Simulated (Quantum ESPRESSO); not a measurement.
# Band extrema and thermoelectric coefficients of LuBi (invented, zincblende type), part 3 of 5

Wanted: the gap, valleys, effective masses and constant-relaxation-time transport of LuBi (invented, zincblende type).

Quantum ESPRESSO 7.5; DFT PBEsol, scalar-relativistic, plane waves, PseudoDojo norm-conserving pseudopotentials.

So far, gap on the ground-state mesh (eV): step 2 (a first look on a coarse mesh) 0.482; step 3 (relaxation) 1.42. The relaxed cell has a = 6.873 Å (conventional setting).

### 4. Ground state

The self-consistent density of the unstrained cell, on which its band runs build.

The input, scf.in:

```
 &control
    calculation='scf',
    prefix='x',
    outdir='./tmp',
    pseudo_dir='./pseudo',
    tprnfor=.true.,
    tstress=.true.,
 /
 &system
    ibrav=0,
    nat=2,
    ntyp=2,
    ecutwfc=100.0,
    occupations='fixed',
    nbnd=22,
 /
 &electrons
    conv_thr=1.0d-12,
    mixing_beta=0.7,
    electron_maxstep=100,
 /
ATOMIC_SPECIES
 Lu    174.9668  Lu.upf
 Bi    208.9804  Bi.upf
CELL_PARAMETERS angstrom
     0.000000000    3.436523609    3.436523609
     3.436523609    0.000000000    3.436523609
     3.436523609    3.436523609    0.000000000
ATOMIC_POSITIONS crystal
 Lu     0.000000000   0.000000000   0.000000000
 Bi     0.250000000   0.250000000   0.250000000
K_POINTS automatic
 8 8 8 0 0 0
```

Started as:

```bash
$ OMP_NUM_THREADS=1 mpirun -n 4 pw.x -nk 4 -in scf.in > scf.out
```

The program printed:

```text
[banner, memory and clock lines left out]
Program PWSCF v.7.5

     Message from routine setup:
     using ibrav=0 with symmetry is DISCOURAGED, use correct ibrav instead

     G-vector sticks info

     bravais-lattice index     =            0
     lattice parameter (alat)  =       9.1840  a.u.
     unit-cell volume          =     547.7528 (a.u.)^3
     number of atoms/cell      =            2
     number of atomic types    =            2
     number of electrons       =        40.00
     number of Kohn-Sham states=           22
     kinetic-energy cutoff     =     100.0000  Ry
     charge density cutoff     =     400.0000  Ry
     scf convergence threshold =      1.0E-12
     mixing beta               =       0.7000
     number of iterations used =            8  plain     mixing
     Exchange-correlation= PBESOL
                           (   1   4  10   8   0   0   0)

     celldm(1)=   9.184028  celldm(2)=   0.000000  celldm(3)=   0.000000
     celldm(4)=   0.000000  celldm(5)=   0.000000  celldm(6)=   0.000000

     crystal axes: (cart. coord. in units of alat)
               a(1) = (   0.000000   0.707107   0.707107 )
               a(2) = (   0.707107   0.000000   0.707107 )
               a(3) = (   0.707107   0.707107   0.000000 )

     reciprocal axes: (cart. coord. in units 2 pi/alat)
               b(1) = ( -0.707107  0.707107  0.707107 )
               b(2) = (  0.707107 -0.707107  0.707107 )
               b(3) = (  0.707107  0.707107 -0.707107 )

     PseudoPot. # 1 for Lu read from file:
     ./pseudo/Lu.upf
     Pseudo is Norm-conserving + core correction, Zval = 25.0
     Using radial grid of 2008 points,  8 beta functions with:
                l(1) =   0
                l(2) =   0
                l(3) =   1
                l(4) =   1
                l(5) =   2
                l(6) =   2
                l(7) =   3
                l(8) =   3

     PseudoPot. # 2 for Bi read from file:
     ./pseudo/Bi.upf
     Pseudo is Norm-conserving + core correction, Zval = 15.0
     Using radial grid of 1472 points,  6 beta functions with:
                l(1) =   0
                l(2) =   0
                l(3) =   1
                l(4) =   1
                l(5) =   2
                l(6) =   2

     atomic species   valence    mass     pseudopotential
     Lu               25.00   174.96680     Lu( 1.00)
     Bi               15.00   208.98040     Bi( 1.00)

     24 Sym. Ops. (no inversion) found

   Cartesian axes

     site n.     atom                  positions (alat units)
         1        Lu     tau(   1) = (   0.0000000   0.0000000   0.0000000  )
         2        Bi     tau(   2) = (   0.3535534   0.3535534   0.3535534  )

     number of k points=    29
                       cart. coord. in units 2pi/alat
        k(    1) = (   0.0000000   0.0000000   0.0000000), wk =   0.0039062
        k(    2) = (   0.0883883   0.0883883  -0.0883883), wk =   0.0312500
        k(    3) = (   0.1767767   0.1767767  -0.1767767), wk =   0.0312500
        k(    4) = (   0.2651650   0.2651650  -0.2651650), wk =   0.0312500
        k(    5) = (  -0.3535534  -0.3535534   0.3535534), wk =   0.0156250
        k(    6) = (   0.1767767   0.0000000   0.0000000), wk =   0.0234375
        k(    7) = (   0.2651650   0.0883883  -0.0883883), wk =   0.0937500
        k(    8) = (   0.3535534   0.1767767  -0.1767767), wk =   0.0937500
        k(    9) = (  -0.2651650  -0.4419417   0.4419417), wk =   0.0937500
        k(   10) = (  -0.1767767  -0.3535534   0.3535534), wk =   0.0937500
        k(   11) = (  -0.0883883  -0.2651650   0.2651650), wk =   0.0937500
        k(   12) = (   0.0000000  -0.1767767   0.1767767), wk =   0.0468750
        k(   13) = (   0.3535534   0.0000000   0.0000000), wk =   0.0234375
        k(   14) = (   0.4419417   0.0883883  -0.0883883), wk =   0.0937500
        k(   15) = (  -0.1767767  -0.5303301   0.5303301), wk =   0.0937500
        k(   16) = (  -0.0883883  -0.4419417   0.4419417), wk =   0.0937500
[...]
k(   22) = (   0.3535534   0.1767767   0.0000000), wk =   0.0937500
        k(   23) = (  -0.2651650  -0.4419417   0.6187184), wk =   0.1875000
        k(   24) = (  -0.1767767  -0.3535534   0.5303301), wk =   0.0937500
        k(   25) = (  -0.1767767  -0.5303301   0.7071068), wk =   0.0937500
        k(   26) = (  -0.0883883  -0.4419417   0.6187184), wk =   0.1875000
        k(   27) = (   0.0000000  -0.3535534   0.5303301), wk =   0.0937500
        k(   28) = (  -0.7071068   0.1767767  -0.0000000), wk =   0.0468750
        k(   29) = (  -0.7071068   0.3535534   0.0000000), wk =   0.0234375

     Dense  grid:    74177 G-vectors     FFT dimensions: (  60,  60,  60)

     Initial potential from superposition of free atoms

     starting charge      39.9955, renormalised to      40.0000
     Starting wfcs are   26 randomized atomic wfcs

     per-process dynamical memory:    71.5 Mb

     Self-consistent Calculation

     iteration #  1     ecut=   100.00 Ry     beta= 0.70
     Davidson diagonalization with overlap
     ethr =  1.00E-02,  avg # of iterations =  2.1

     Threshold (ethr) on eigenvalues was too large:
     Diagonalizing with lowered threshold

     Davidson diagonalization with overlap
     ethr =  2.65E-04,  avg # of iterations =  3.1

     total energy              =    -656.77305910 Ry
     estimated scf accuracy    <       0.10231950 Ry

     iteration #  2     ecut=   100.00 Ry     beta= 0.70
     Davidson diagonalization with overlap
     ethr =  2.56E-04,  avg # of iterations =  4.8

     total energy              =    -656.79275953 Ry
     estimated scf accuracy    <       0.03481507 Ry

     iteration #  3     ecut=   100.00 Ry     beta= 0.70
     Davidson diagonalization with overlap
     ethr =  8.70E-05,  avg # of iterations =  4.0

     total energy              =    -656.80285503 Ry
     estimated scf accuracy    <       0.00112747 Ry

     iteration #  4     ecut=   100.00 Ry     beta= 0.70
     Davidson diagonalization with overlap
     ethr =  2.82E-06,  avg # of iterations =  6.2

     total energy              =    -656.80304956 Ry
     estimated scf accuracy    <       0.00006868 Ry

     iteration #  5     ecut=   100.00 Ry     beta= 0.70
     Davidson diagonalization with overlap
     ethr =  1.72E-07,  avg # of iterations =  4.5

     total energy              =    -656.80306831 Ry
     estimated scf accuracy    <       0.00000257 Ry

     iteration #  6     ecut=   100.00 Ry     beta= 0.70
     Davidson diagonalization with overlap
     ethr =  6.42E-09,  avg # of iterations =  3.2

     total energy              =    -656.80306874 Ry
     estimated scf accuracy    <       0.00000048 Ry

     iteration #  7     ecut=   100.00 Ry     beta= 0.70
     Davidson diagonalization with overlap
     ethr =  1.19E-09,  avg # of iterations =  4.3

     total energy              =    -656.80306892 Ry
     estimated scf accuracy    <       0.00000002 Ry

     iteration #  8     ecut=   100.00 Ry     beta= 0.70
     Davidson diagonalization with overlap
     ethr =  3.75E-11,  avg # of iterations =  3.8

     total energy              =    -656.80306893 Ry
     estimated scf accuracy    <          5.6E-10 Ry

     iteration #  9     ecut=   100.00 Ry     beta= 0.70
     Davidson diagonalization with overlap
     ethr =  1.41E-12,  avg # of iterations =  4.3

     total energy              =    -656.80306893 Ry
     estimated scf accuracy    <          2.0E-12 Ry

     iteration # 10     ecut=   100.00 Ry     beta= 0.70
     Davidson diagonalization with overlap
     ethr =  1.00E-13,  avg # of iterations =  2.7

     End of self-consistent calculation

          k = 0.0000 0.0000 0.0000 (  9305 PWs)   bands (ev):

   -48.5332 -19.1647 -19.1647 -19.1647 -13.1700 -13.1700 -13.1700 -13.1569
   -13.1569  -2.1370   2.8808   2.8808   2.8808   2.9043   2.9043   2.9043
     2.9264   7.2173   7.2173   7.2173   9.4032  10.6663

          k = 0.0884 0.0884-0.0884 (  9306 PWs)   bands (ev):

   -48.5332 -19.1655 -19.1646 -19.1646 -13.1732 -13.1710 -13.1710 -13.1563
   -13.1563  -2.0665   2.8814   2.8816   2.8816   2.9033   2.9033   2.9043
     2.9265   6.7336   7.2552   7.2552  10.0792  10.5924

          k = 0.1768 0.1768-0.1768 (  9270 PWs)   bands (ev):

   -48.5332 -19.1676 -19.1645 -19.1645 -13.1809 -13.1729 -13.1729 -13.1553
   -13.1553  -1.8885   2.8834   2.8834   2.8836   2.9012   2.9012   2.9044
     2.9251   6.0229   7.3356   7.3356  10.5327  10.5327

          k = 0.2652 0.2652-0.2652 (  9243 PWs)   bands (ev):

   -48.5331 -19.1697 -19.1644 -19.1644 -13.1887 -13.1744 -13.1744 -13.1548
   -13.1548  -1.6983   2.8849   2.8849   2.8881   2.8995   2.8995   2.9045
     2.9194   5.5361   7.3956   7.3956  10.6857  10.6857

          k =-0.3536-0.3536 0.3536 (  9264 PWs)   bands (ev):

   -48.5331 -19.1705 -19.1644 -19.1644 -13.1919 -13.1749 -13.1749 -13.1547
   -13.1547  -1.6152   2.8854   2.8854   2.8920   2.8990   2.8990   2.9046
     2.9141   5.3673   7.4133   7.4133  10.2185  10.8798

          k = 0.1768 0.0000 0.0000 (  9281 PWs)   bands (ev):

   -48.5332 -19.1658 -19.1647 -19.1647 -13.1745 -13.1712 -13.1712 -13.1564
   -13.1560  -2.0429   2.8814   2.8820   2.8820   2.9033   2.9033   2.9036
     2.9265   6.6396   7.2534   7.2534  10.2185  10.4466

          k = 0.2652 0.0884-0.0884 (  9269 PWs)   bands (ev):

   -48.5332 -19.1673 -19.1647 -19.1646 -13.1800 -13.1733 -13.1728 -13.1556
   -13.1552  -1.9002   2.8826   2.8836   2.8838   2.9013   2.9017   2.9036
     2.9255   6.1156   7.2864   7.3155  10.1490  10.7636

          k = 0.3536 0.1768-0.1768 (  9240 PWs)   bands (ev):

   -48.5331 -19.1691 -19.1649 -19.1645 -13.1869 -13.1758 -13.1744 -13.1549
   -13.1545  -1.7120   2.8845   2.8852   2.8872   2.8995   2.8997   2.9037
     2.9210   5.6709   7.2400   7.3894  10.2103  10.7915

          k =-0.2652-0.4419 0.4419 (  9242 PWs)   bands (ev):

[...]
2.9144   5.4688   7.1419   7.4360  10.1061  10.6840

          k =-0.1768-0.3536 0.3536 (  9242 PWs)   bands (ev):

[...]
2.9163   5.5257   7.1066   7.4482  10.2546  10.5676

          k =-0.0884-0.2652 0.2652 (  9265 PWs)   bands (ev):

[...]
2.9229   5.8250   7.1556   7.4112  10.3330  10.7468

          k = 0.0000-0.1768 0.1768 (  9267 PWs)   bands (ev):

[...]
2.9260   6.3069   7.2215   7.3266  10.3826  10.6461

          k = 0.3536 0.0000 0.0000 (  9229 PWs)   bands (ev):

[...]
2.9243   5.8709   7.3632   7.3632   9.7200  10.9010

          k = 0.4419 0.0884-0.0884 (  9248 PWs)   bands (ev):

[...]
2.9199   5.6069   7.2765   7.4394   9.6039  10.7907

          k =-0.1768-0.5303 0.5303 (  9246 PWs)   bands (ev):

[...]
2.9134   5.5682   6.8925   7.4958   9.6141  10.5161

          k =-0.0884-0.4419 0.4419 (  9248 PWs)   bands (ev):

[...]
2.9126   5.7085   6.5768   7.5134   9.7098  10.6022

          k = 0.0000-0.3536 0.3536 (  9255 PWs)   bands (ev):

[...]
k = 0.5303-0.0000 0.0000 (  9252 PWs)   bands (ev):

[...]
k =-0.0884-0.6187 0.6187 (  9245 PWs)   bands (ev):

[...]
k = 0.0000-0.5303 0.5303 (  9238 PWs)   bands (ev):

[...]
k =-0.7071 0.0000 0.0000 (  9272 PWs)   bands (ev):

[...]
k = 0.3536 0.1768 0.0000 (  9250 PWs)   bands (ev):

[...]
k =-0.2652-0.4419 0.6187 (  9250 PWs)   bands (ev):

[...]
k =-0.1768-0.3536 0.5303 (  9258 PWs)   bands (ev):

[...]
k =-0.1768-0.5303 0.7071 (  9231 PWs)   bands (ev):

[...]
2.9143   5.5234   7.0729   7.4830   9.4533  10.4174

          k =-0.0884-0.4419 0.6187 (  9247 PWs)   bands (ev):

   -48.5331 -19.1696 -19.1667 -19.1644 -13.1916 -13.1814 -13.1783 -13.1540
   -13.1535  -1.4626   2.8877   2.8886   2.8909   2.8977   2.8983   2.9009
     2.9102   5.6805   6.6149   7.4807   9.3702  10.5823

          k = 0.0000-0.3536 0.5303 (  9235 PWs)   bands (ev):

   -48.5331 -19.1686 -19.1674 -19.1644 -13.1904 -13.1817 -13.1778 -13.1540
   -13.1535  -1.4901   2.8870   2.8880   2.8906   2.8976   2.8985   2.9014
     2.9120   5.7990   6.4563   7.4867   9.5423  10.5528

          k =-0.7071 0.1768-0.0000 (  9238 PWs)   bands (ev):

   -48.5331 -19.1710 -19.1655 -19.1645 -13.1937 -13.1797 -13.1788 -13.1546
   -13.1533  -1.4350   2.8887   2.8888   2.8928   2.8972   2.8990   2.9002
     2.9067   5.4466   7.0434   7.5023   9.1560  10.3452

          k =-0.7071 0.3536 0.0000 (  9308 PWs)   bands (ev):

   -48.5331 -19.1688 -19.1677 -19.1645 -13.1915 -13.1820 -13.1796 -13.1538
   -13.1533  -1.4351   2.8887   2.8894   2.8897   2.8971   2.8987   2.9005
     2.9091   5.8410   6.3909   7.4230   9.2824  10.6724

     highest occupied, lowest unoccupied level (ev):     7.5951    9.0155

!    total energy              =    -656.80306893 Ry
     estimated scf accuracy    <          2.1E-13 Ry

     The total energy is the sum of the following terms:
     one-electron contribution =    -452.30213650 Ry
     hartree contribution      =     258.45614084 Ry
     xc contribution           =    -116.59708904 Ry
     ewald contribution        =    -346.35998422 Ry

     convergence has been achieved in  10 iterations

     Forces acting on atoms (cartesian axes, Ry/au):

     atom    1 type  1   force =    -0.00000000    0.00000000    0.00000000
     atom    2 type  2   force =     0.00000000    0.00000000    0.00000000

     Total force =     0.000000     Total SCF correction =     0.000000

     Computing stress (Cartesian axis) and pressure

          total   stress  (Ry/bohr**3)                   (kbar)     P=        0.02
   0.00000013  -0.00000000  -0.00000000            0.02       -0.00       -0.00
  -0.00000000   0.00000013   0.00000000           -0.00        0.02        0.00
   0.00000000   0.00000000   0.00000013            0.00        0.00        0.02

     XML data file, charge density, pseudopotentials, collected wavefunctions
```

The job ended after 35 s (4 MPI ranks of Arm Neoverse V1, shared host; peak memory 0.15 GiB).

At this level the gap is 1.42 eV on the k-mesh of the self-consistent run, which can miss the band edges.

[end of part 3 of 5]

[Launcher and loader lines and one remark on files are left out of these logs.]

[Logs are printed without paths, hosts, clocks, repeated set-up lines and the standing remarks that a program may print on its own settings, such as how far it seeks lower states.]

[Hosts, paths, dates, database ids (printed as entryN), source tags and the programs' standing remarks are cut or masked in the printed files.]
